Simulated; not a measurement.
# BaY (built on the sites of a database entry of CaIn): cost and accuracy of phonon frequencies

Which level is worth its cost for the vibrations of BaY (built on the sites of a database entry of CaIn)?

Method: DFT PBEsol, scalar-relativistic, plane waves, PAW, in the first sound run; inputs show where later runs differ.

Most raw output is cut from this account.

The structure was built from a prototype and need not be the compound's stable phase.

## Step 1: The structure

Symmetry: Pm-3m, No. 221, cubic system. Conventional cell: a = 4.636 Å, b = 4.636 Å, c = 4.636 Å, α = 90.00°, β = 90.00°, γ = 90.00°. Nearest to Ba lie 8 Y at 4.01 Å. Y has 8 Ba at 4.01 Å nearest. Farther neighbours are not listed.

## Step 2: Bringing the structure to rest

Harmonic phonons are second derivatives at a point where the forces vanish, and they are wanted at zero stress, so atoms and cell are relaxed first.

Input file input.yaml:

```yaml
crystal:
  lattice:
    - [4.63602, 0.0, 0.0]
    - [0.0, 4.63602, 0.0]
    - [0.0, 0.0, 4.63602]
  atoms:
    - { symbol: Ba, position: [0.0, 0.0, 0.0] }
    - { symbol: "Y", position: [0.5, 0.5, 0.5] }
kpoints:
  mp_grid: { grid: [10, 10, 10] }
hamiltonian:
  xc: pbesol
scf:
  occupations: { method: gaussian, width: 0.1 }
output:
  forces: true
  stress: true
  eigenvalues: true
  write_density: true
  write_potential: true
  elf: true
  volumetric_format: npy
relax:
  adjacent_minimum: "off"
  f_tol: 0.005
  max_steps: 80
  cell: { stress_tol: 0.05 }
```

On the command line:

```sh
dft run input.yaml --threads 8 --pin off --max-ram 14336MiB --backend cpu --events-out ev --progress --plain --runs-dir out
```

The job ended after 8 s (8 threads of Arm Neoverse N1, shared host; peak memory 0.52 GiB; 55 s of CPU time).

Step by step:

```csv
step,energy less that of the first step (eV),largest force component (eV/Å),pressure (GPa),volume (Å³)
1,0.0000,0.0000,-3.09,99.64
2,-0.1395,0.0000,-2.07,91.08
3,-0.2133,0.0000,0.56,78.03
4,-0.2167,0.0000,-0.09,80.48
5,-0.2168,0.0000,0.00,80.13
6*,-0.2167,0.0000,0.00,80.13
```

Relaxation steps marked * repeat the geometry before them on a plane-wave basis chosen anew for their cell, so energy and pressure can jump there.

The run keeps the 48 symmetry operations that it works with, so distortions that break them were not tested.

```csv
"conventional cell, symmetrised",before,after,change
a (Å),4.636,4.311,-7.0 %
b (Å),4.636,4.311,-7.0 %
c (Å),4.636,4.311,-7.0 %
volume (Å³/atom),49.82,40.07,-19.6 %
```

Final coordinates:

```
Ba Y
1.0
     4.31126    0.00000    0.00000
     0.00000    4.31126    0.00000
     0.00000    0.00000    4.31126
Ba Y
1 1
Direct
  0.00000 0.00000 0.00000
  0.50000 0.50000 0.50000
```

Numbers from this step:

* pressure: -0.003568 GPa
* volume per atom: 40.07 Å³
* gap on the k-mesh: 0 eV

ELF in the ac plane at fractional y = 0.000, with atoms of Ba within 0.2 Å of it. It is the smooth field of the valence electrons, not physical close to the nuclei.

Ten even steps from '_' (0.02) to '@' (0.85), each cell a mean:
```
__==@@@@++........::**@@%%::
**%%@@%%--..::::....++@@@@%%
@@@@%%++::..--==::..::**@@@@
##**==::..--++**==::..::++**
::::....--++####**==::....::
....::--++##%%%%%%**==::....
..::--==**%%%%@@%%##**==::..
....::==**##%%%%%%##++--::..
......::==**##%%##++--......
++==::..::==****++--..::--++
@@@@##--..::====--..::++%%@@
@@@@@@##::..::--::..==%%@@@@
::++@@@@==....::..::**@@%%==
__::@@@@++........::##@@**__
```
Columns run along a (4.3 Å), rows up along c (4.3 Å). Atoms in or near the plane, at fractional coordinates: Ba at (0.00, 0.00).

Electrostatic potential energy in the ac plane at fractional y = 0.000, with atoms of Ba within 0.2 Å of it. With pseudopotentials it is smooth inside the atoms' cores, unlike the true potential.

Ten even steps from '_' (-35 eV) to '@' (12 eV), each cell a mean:
```
____..++%%@@@@@@@@%%##--____
__..--**%%@@@@@@@@@@##++::__
--==**%%@@@@@@@@@@@@%%##++--
**##%%%%@@@@@@@@@@@@@@%%####
%%%%@@@@@@@@@@@@@@@@@@@@@@%%
@@@@@@@@@@@@@@@@@@@@@@@@@@@@
@@@@@@@@@@@@@@@@@@@@@@@@@@@@
@@@@@@@@@@@@@@@@@@@@@@@@@@@@
@@@@@@@@@@@@@@@@@@@@@@@@@@@@
##%%%%@@@@@@@@@@@@@@@@@@%%%%
==++##%%@@@@@@@@@@@@%%%%**++
..::==##%%@@@@@@@@@@%%**--..
____::++%%@@@@@@@@%%##==..__
____..==##@@@@@@@@%%**--____
```
Columns run along a (4.3 Å; values clipped at the 3rd and 97th percentile), rows up along c (4.3 Å). Atoms in or near the plane, at fractional coordinates: Ba at (0.00, 0.00).

Valence density in the ac plane at fractional y = 0.000, with atoms of Ba within 0.2 Å of it. It is the smooth field of the valence electrons, not physical close to the nuclei.

Ten even steps from '_' (0.1 e/Å³) to '@' (1.3 e/Å³), each cell a mean:
```
==##@@++..__________::##@@**
@@@@##--..__________..++@@@@
##**--..______________::++##
::::..__________________..::
____________________________
____________________________
____________________________
____________________________
____________________________
....____________________....
++==::..______________..--++
@@@@**::____________..--##@@
**%%@@==..__________::**@@##
::**@@++..__________::##@@==
```
Columns run along a (4.3 Å), rows up along c (4.3 Å). Atoms in or near the plane, at fractional coordinates: Ba at (0.00, 0.00).

In this step the volume went from 49.82 to 40.07 Å³/atom.

## Step 3: Bringing the structure to rest

The relaxation is repeated from its end on the same settings, as a check that it has come to rest.

Changes to input.yaml since step 2:

```diff
@@ -2,5 +2,5 @@
   lattice:
-    - [4.63602, 0.0, 0.0]
-    - [0.0, 4.63602, 0.0]
-    - [0.0, 0.0, 4.63602]
+    - [4.311260134, 0.0, 0.0]
+    - [0.0, 4.311260134, 0.0]
+    - [0.0, 0.0, 4.311260134]
   atoms:
```

Elapsed: 2.5 s, on 8 threads; peak memory 0.47 GiB; 16 s of CPU time.

Little changed from the start: no atom moved by 0.005 Å and no cell edge by 0.1 %.

In this step the volume went from 40.07 to 40.07 Å³/atom.

## Step 4: Relaxing to small forces for the phonons

Phonons need a cell at rest on their own settings, so the relaxation is repeated with tight tolerances on forces and stress, using the mesh and the filling of the phonon run that follows.

input.yaml, the sections that differ from step 3:

```yaml
scf:
  occupations: { method: methfessel_paxton, width: 0.2 }
relax:
  adjacent_minimum: "off"
  f_tol: 0.001
  max_steps: 60
  cell: { stress_tol: 0.01 }
# crystal, kpoints, hamiltonian, output: as in step 3
```

Run time: 3.6 s. Hardware: 8 threads; peak memory 0.47 GiB.

Little changed from the start: no atom moved by 0.005 Å and no cell edge by 0.1 %.

Numbers from this step:

```yaml
pressure: -0.006573 GPa
volume_per_atom: 40.05 Å³
```

Electrostatic potential energy in the ac plane at fractional y = 0.500, with atoms of Y within 0.2 Å of it. With pseudopotentials it is smooth inside the atoms' cores, unlike the true potential.

Ten even steps from '_' (-50 eV) to '@' (11 eV), each cell a mean:
```
@@@@@@@@@@@@@@@@@@@@@@@@@@@@
@@@@@@@@@@@@@@@@@@@@@@@@@@@@
@@@@@@@@@@@@%%%%%%@@@@@@@@@@
@@@@@@@@%%##****##%%%%@@@@@@
@@@@@@%%##++--::--**%%@@@@@@
@@@@@@%%**::______--##%%@@@@
@@@@@@%%++..______::**%%@@@@
@@@@@@%%++..______--**%%@@@@
@@@@@@%%##--....::++##@@@@@@
@@@@@@@@%%##++++**##%%@@@@@@
@@@@@@@@@@%%%%%%%%%%@@@@@@@@
@@@@@@@@@@@@@@@@@@@@@@@@@@@@
@@@@@@@@@@@@@@@@@@@@@@@@@@@@
@@@@@@@@@@@@@@@@@@@@@@@@@@@@
```
Columns run along a (4.3 Å; values clipped at the 3rd and 97th percentile), rows up along c (4.3 Å). Atoms in or near the plane, at fractional coordinates: Y at (0.50, 0.50).

ELF in the ac plane at fractional y = 0.500, with atoms of Y within 0.2 Å of it. It is the smooth field of the valence electrons, not physical close to the nuclei.

Values, 14 rows by 14 columns, each cell a mean:
```
0.20 0.22 0.30 0.43 0.55 0.64 0.68 0.68 0.67 0.61 0.51 0.38 0.27 0.21
0.26 0.27 0.32 0.36 0.39 0.40 0.40 0.41 0.40 0.40 0.38 0.35 0.30 0.27
0.38 0.37 0.32 0.23 0.17 0.17 0.22 0.25 0.21 0.16 0.18 0.27 0.35 0.38
0.54 0.48 0.30 0.15 0.13 0.31 0.52 0.59 0.46 0.22 0.12 0.18 0.38 0.51
0.67 0.56 0.28 0.15 0.32 0.68 0.83 0.85 0.80 0.55 0.22 0.16 0.40 0.61
0.74 0.60 0.28 0.25 0.61 0.83 0.79 0.74 0.82 0.80 0.46 0.21 0.40 0.67
0.76 0.61 0.29 0.33 0.73 0.84 0.65 0.47 0.74 0.85 0.59 0.25 0.41 0.68
0.75 0.60 0.29 0.29 0.67 0.84 0.74 0.65 0.79 0.83 0.52 0.22 0.40 0.68
0.70 0.58 0.28 0.18 0.44 0.77 0.84 0.84 0.83 0.68 0.31 0.17 0.40 0.64
0.59 0.51 0.29 0.13 0.16 0.44 0.67 0.73 0.61 0.32 0.13 0.17 0.39 0.55
0.44 0.41 0.32 0.19 0.13 0.18 0.29 0.33 0.25 0.15 0.15 0.23 0.36 0.43
0.30 0.31 0.32 0.32 0.29 0.28 0.29 0.29 0.28 0.28 0.30 0.32 0.32 0.30
0.21 0.24 0.31 0.41 0.51 0.58 0.60 0.61 0.60 0.56 0.48 0.37 0.27 0.22
0.18 0.21 0.30 0.44 0.59 0.70 0.75 0.76 0.74 0.67 0.54 0.38 0.26 0.20
```
Columns run along a (4.3 Å), rows up along c (4.3 Å). Atoms in or near the plane, at fractional coordinates: Y at (0.50, 0.50).

Valence density in the ac plane at fractional y = 0.500, with atoms of Y within 0.2 Å of it. It is the smooth field of the valence electrons, not physical close to the nuclei.

Ten even steps from '0' (0.1 e/Å³) to '9' (3.6 e/Å³), each cell a mean:
```
00000000000000
00000000000000
00000000000000
00000011100000
00000245410000
00002699841000
00002799951000
00002699941000
00001367620000
00000122200000
00000000000000
00000000000000
00000000000000
00000000000000
```
Columns run along a (4.3 Å), rows up along c (4.3 Å). Atoms in or near the plane, at fractional coordinates: Y at (0.50, 0.50).

The forces vanish by symmetry and the pressure is -0.007 GPa, within the tolerances set. The cell now holds 40.05 Å³/atom.

## Step 5: Phonons at this level, cutoff 420 eV, level PBEsol, PAW

Phonons at the base level, against which the other rungs are read.

Input file input.yaml:

```yaml
crystal:
  lattice:
    - [4.3107262876, 0.0, 0.0]
    - [0.0, 4.3107262876, 0.0]
    - [0.0, 0.0, 4.3107262876]
  atoms:
    - { symbol: Ba, position: [0.0, 0.0, 0.0] }
    - { symbol: "Y", position: [0.5, 0.5, 0.5] }
kpoints:
  mp_grid: { grid: [10, 10, 10] }
hamiltonian:
  xc: pbesol
scf:
  occupations: { method: methfessel_paxton, width: 0.2 }
output:
  eigenvalues: true
phonons:
  method: dfpt
  qmesh: [2, 2, 2]
  temperatures: { t_max: 1000, t_step: 50 }
  qpath:
    path:
      - [[0.0, 0.0, 0.0], [0.0, 0.5, 0.0], [0.5, 0.5, 0.0], [0.0, 0.0, 0.0], [0.5, 0.5, 0.5], [0.0, 0.5, 0.0]]
      - [[0.5, 0.5, 0.5], [0.5, 0.5, 0.0]]
    npoints: 10
```

Elapsed: 50 s, on 8 threads; peak memory 1 GiB; 6.1 min of CPU time.

Numbers from this step:

- sum-rule residual before enforcement: 3.84e-5 eV/Å²
- lowest frequency on the path: -20.56 cm⁻¹
- point group: m-3m
- highest frequency on the path or at a solved wavevector: 102.5 cm⁻¹
- highest optical mode at the zone centre (no LO-TO term): 102.5 cm⁻¹
- lowest optical zone-centre mode: 102.5 cm⁻¹
- lowest mode on the q mesh (acoustic modes at Γ apart): -16.83 cm⁻¹

Patterns of degenerate modes are one choice out of their space. The modes at Γ (shares of kinetic energy by element, %):

```csv
mode,frequency (cm⁻¹),symmetry,Ba %,Y %
1,0.0,acoustic,61,39
2,0.0,acoustic,61,39
3,0.0,acoustic,61,39
4,102.5,T1u,39,61
5,102.5,T1u,39,61
6,102.5,T1u,39,61
```

Displacements in mode 5 (102.5 cm⁻¹), the largest set to 1:
```
Ba1 -0.65  0.00  0.00
Y2   1.00  0.00  0.00
```

Interpolated from a 2×2×2 q mesh, rough between the solved points. Phonon branches along the path, in cm⁻¹:

```csv
point,branch 1,branch 2,branch 3,branch 4,branch 5,branch 6
Γ,0,0,0,102,102,102
halfway,26,35,35,89,97,97
X,51,51,56,60,90,90
halfway,17,40,49,84,92,94
M,-17,-17,46,93,96,96
halfway,-20,42,60,75,95,98
Γ,0,0,0,102,102,102
halfway,33,33,53,83,92,92
R,67,67,67,70,70,70
halfway,22,42,58,82,85,95
X,51,51,56,60,90,90
jump to R,67,67,67,70,70,70
halfway,35,35,58,83,89,89
M,-17,-17,46,93,96,96
```

Acoustic zeros apart, the lowest mode solved is imaginary, 16.8i cm⁻¹, so the energy falls along it.

## Step 6: Relaxation at the next level, cutoff 420 eV, level LDA, PAW

LDA is the simplest rung. It overbinds, so a smaller cell is to be expected. The cell is relaxed at this level first, starting from the base cell; the level goes from PBEsol, PAW to LDA, PAW.

This step: DFT LDA, scalar-relativistic, plane waves, PAW.

input.yaml, the sections that differ from step 5:

```yaml
hamiltonian:
  xc: lda
output:
  forces: true
  stress: true
  eigenvalues: true
relax:
  adjacent_minimum: "off"
  f_tol: 0.001
  max_steps: 60
  cell: { stress_tol: 0.01 }
# crystal, kpoints, scf: as in step 5
# phonons: removed
```

Elapsed: 5.1 s, on 8 threads; peak memory 0.46 GiB; 34 s of CPU time.

Step by step:

```csv
step,energy less that of the first step (eV),largest force component (eV/Å),pressure (GPa),volume (Å³)
1,0.0000,0.0000,-1.14,80.10
2,-0.0129,0.0000,-0.56,77.69
3,-0.0165,0.0000,0.05,75.52
4,-0.0165,0.0000,0.00,75.69
5*,-0.0165,0.0000,0.00,75.69
```

Relaxation steps marked * repeat the geometry before them on a plane-wave basis chosen anew for their cell, so energy and pressure can jump there.

The run keeps the 48 symmetry operations that it works with, so distortions that break them were not tested.

```csv
"conventional cell, symmetrised",before,after,change
a (Å),4.311,4.230,-1.9 %
b (Å),4.311,4.230,-1.9 %
c (Å),4.311,4.230,-1.9 %
volume (Å³/atom),40.05,37.85,-5.5 %
```

The relaxed structure:

```xyz
2
Lattice="4.2301 0.0000 0.0000 0.0000 4.2301 0.0000 0.0000 0.0000 4.2301" Properties=species:S:1:pos:R:3 pbc="T T T"
Ba    0.0000    0.0000    0.0000
Y     2.1151    2.1151    2.1151
```

Numbers from this step:

```yaml
pressure: -0.001526 GPa
volume_per_atom: 37.85 Å³
```

The volume is 37.85 Å³/atom, -5.5 % against the base level.

The cell shrank by 5.5 % in volume.

## Step 7: Phonons at this level, cutoff 420 eV, level LDA, PAW

Phonons at this level's own cell.

Input file input.yaml:

```yaml
crystal:
  lattice:
    - [4.2301104429, 0.0, 0.0]
    - [0.0, 4.2301104429, 0.0]
    - [0.0, 0.0, 4.2301104429]
  atoms:
    - { symbol: Ba, position: [0.0, 0.0, 0.0] }
    - { symbol: "Y", position: [0.5, 0.5, 0.5] }
kpoints:
  mp_grid: { grid: [10, 10, 10] }
hamiltonian:
  xc: lda
scf:
  occupations: { method: methfessel_paxton, width: 0.2 }
output:
  eigenvalues: true
phonons:
  method: dfpt
  qmesh: [2, 2, 2]
  temperatures: { t_max: 1000, t_step: 50 }
  qpath:
    path:
      - [[0.0, 0.0, 0.0], [0.0, 0.5, 0.0], [0.5, 0.5, 0.0], [0.0, 0.0, 0.0], [0.5, 0.5, 0.5], [0.0, 0.5, 0.0]]
      - [[0.5, 0.5, 0.5], [0.5, 0.5, 0.0]]
    npoints: 10
```

The job ended after 49 s (8 threads; peak memory 0.96 GiB; 6 min of CPU time).

The highest optical mode at the zone centre (no LO-TO term) is 101.0 cm⁻¹, -1.5 cm⁻¹ against the base run, at a volume -5.5 % from the base. Acoustic zeros apart, the lowest mode solved is imaginary, 22.9i cm⁻¹, so the energy falls along it.

## Step 8: Relaxation at the next level, cutoff 420 eV, level PBE, PAW

PBE is the common GGA; it tends to give cells a little large. The cell is relaxed at this level first, starting from the base cell; the level goes from PBEsol, PAW to PBE, PAW.

This step: DFT PBE, scalar-relativistic, plane waves, PAW.

Input file input.yaml:

```yaml
crystal:
  lattice:
    - [4.3107262876, 0.0, 0.0]
    - [0.0, 4.3107262876, 0.0]
    - [0.0, 0.0, 4.3107262876]
  atoms:
    - { symbol: Ba, position: [0.0, 0.0, 0.0] }
    - { symbol: "Y", position: [0.5, 0.5, 0.5] }
kpoints:
  mp_grid: { grid: [10, 10, 10] }
hamiltonian:
  xc: pbe
scf:
  occupations: { method: methfessel_paxton, width: 0.2 }
output:
  forces: true
  stress: true
  eigenvalues: true
  write_density: true
  write_potential: true
  elf: true
  volumetric_format: npy
relax:
  adjacent_minimum: "off"
  f_tol: 0.001
  max_steps: 60
  cell: { stress_tol: 0.01 }
```

Run time: 6.2 s. Hardware: 8 threads; peak memory 0.49 GiB; 42 s of CPU time.

The steps of the relaxation:

```csv
step,energy less that of the first step (eV),largest force component (eV/Å),pressure (GPa),volume (Å³)
1,0.0000,0.0000,1.52,80.10
2,-0.0221,0.0000,0.66,83.40
3,-0.0279,0.0000,0.05,86.09
4,-0.0279,0.0000,0.00,86.31
5*,-0.0280,0.0000,0.00,86.31
```

Relaxation steps marked * repeat the geometry before them on a plane-wave basis chosen anew for their cell, so energy and pressure can jump there.

The run keeps the 48 symmetry operations that it works with, so distortions that break them were not tested.

```csv
"conventional cell, symmetrised",before,after,change
a (Å),4.311,4.419,+2.5 %
b (Å),4.311,4.419,+2.5 %
c (Å),4.311,4.419,+2.5 %
volume (Å³/atom),40.05,43.16,+7.8 %
```

Final coordinates:

```cif
data_structure
_symmetry_space_group_name_H-M 'P 1'
_symmetry_Int_Tables_number 1
_cell_length_a 4.4194
_cell_length_b 4.4194
_cell_length_c 4.4194
_cell_angle_alpha 90.000
_cell_angle_beta 90.000
_cell_angle_gamma 90.000
_cell_volume 86.31
loop_
_atom_site_label
_atom_site_type_symbol
_atom_site_fract_x
_atom_site_fract_y
_atom_site_fract_z
_atom_site_occupancy
Ba1 Ba 0.00000 0.00000 0.00000 1
Y2 Y 0.50000 0.50000 0.50000 1
```

The volume is 43.16 Å³/atom, +7.8 % against the base level.

The cell grew by 7.8 % in volume.

## Step 9: Phonons at this level, cutoff 420 eV, level PBE, PAW

Input file input.yaml:

```yaml
crystal:
  lattice:
    - [4.4193874904, 0.0, 0.0]
    - [0.0, 4.4193874904, 0.0]
    - [0.0, 0.0, 4.4193874904]
  atoms:
    - { symbol: Ba, position: [0.0, 0.0, 0.0] }
    - { symbol: "Y", position: [0.5, 0.5, 0.5] }
kpoints:
  mp_grid: { grid: [10, 10, 10] }
hamiltonian:
  xc: pbe
scf:
  occupations: { method: methfessel_paxton, width: 0.2 }
output:
  eigenvalues: true
phonons:
  method: dfpt
  qmesh: [2, 2, 2]
  temperatures: { t_max: 1000, t_step: 50 }
  qpath:
    path:
      - [[0.0, 0.0, 0.0], [0.0, 0.5, 0.0], [0.5, 0.5, 0.0], [0.0, 0.0, 0.0], [0.5, 0.5, 0.5], [0.0, 0.5, 0.0]]
      - [[0.5, 0.5, 0.5], [0.5, 0.5, 0.0]]
    npoints: 10
```

It took 54 s on 8 threads; peak memory 1.1 GiB.

The highest optical mode at the zone centre (no LO-TO term) is 101.9 cm⁻¹, -0.5 cm⁻¹ against the base run, at a volume +7.8 % from the base. Acoustic zeros apart, the lowest mode solved is imaginary, 12.8i cm⁻¹, so the energy falls along it.

## Step 10: Relaxation at the next level, cutoff 500 eV, level r2SCAN, PAW

The meta-GGA r2SCAN uses the kinetic energy density and often gives cells nearer experiment than a GGA. The cell is relaxed at this level first, starting from the base cell; the level goes from PBEsol, PAW to r2SCAN, PAW, with a cutoff of 500 eV.

This step: DFT r2SCAN, scalar-relativistic, plane waves, PAW.

input.yaml, the sections that differ from step 9:

```yaml
crystal:
  lattice:
    - [4.3107262876, 0.0, 0.0]
    - [0.0, 4.3107262876, 0.0]
    - [0.0, 0.0, 4.3107262876]
  atoms:
    - { symbol: Ba, position: [0.0, 0.0, 0.0] }
    - { symbol: "Y", position: [0.5, 0.5, 0.5] }
hamiltonian:
  xc: r2scan
output:
  forces: true
  stress: true
  eigenvalues: true
relax:
  adjacent_minimum: "off"
  f_tol: 0.001
  max_steps: 60
  cell: { stress_tol: 0.01 }
# kpoints, scf: as in step 9
# phonons: removed
```

It took 13 s on 8 threads; peak memory 0.7 GiB.

The steps of the relaxation:

```csv
step,energy less that of the first step (eV),largest force component (eV/Å),pressure (GPa),volume (Å³)
1,0.0000,0.0000,1.80,80.10
2,-0.0304,0.0000,0.74,84.02
3,-0.0376,0.0000,0.07,87.00
4,-0.0376,0.0000,0.00,87.33
5*,-0.0382,0.0000,0.00,87.33
```

Relaxation steps marked * repeat the geometry before them on a plane-wave basis chosen anew for their cell, so energy and pressure can jump there.

The run keeps the 48 symmetry operations that it works with, so distortions that break them were not tested.

```csv
"conventional cell, symmetrised",before,after,change
a (Å),4.311,4.437,+2.9 %
b (Å),4.311,4.437,+2.9 %
c (Å),4.311,4.437,+2.9 %
volume (Å³/atom),40.05,43.66,+9.0 %
```

The relaxed structure:

```
Ba Y
1.0
     4.43657    0.00000    0.00000
     0.00000    4.43657    0.00000
     0.00000    0.00000    4.43657
Ba Y
1 1
Cartesian
  0.0000 0.0000 0.0000
  2.2183 2.2183 2.2183
```

The volume is 43.66 Å³/atom, +9.0 % against the base level.

The cell grew by 9.0 % in volume.

(Continued in part 2 of 2.)

[Logs are printed without paths, hosts, clocks, repeated set-up lines and the standing remarks that a program may print on its own settings, such as how far it seeks lower states.]

[Hosts, paths, dates, database ids (printed as entryN), source tags and the programs' standing remarks are cut or masked in the printed files.]
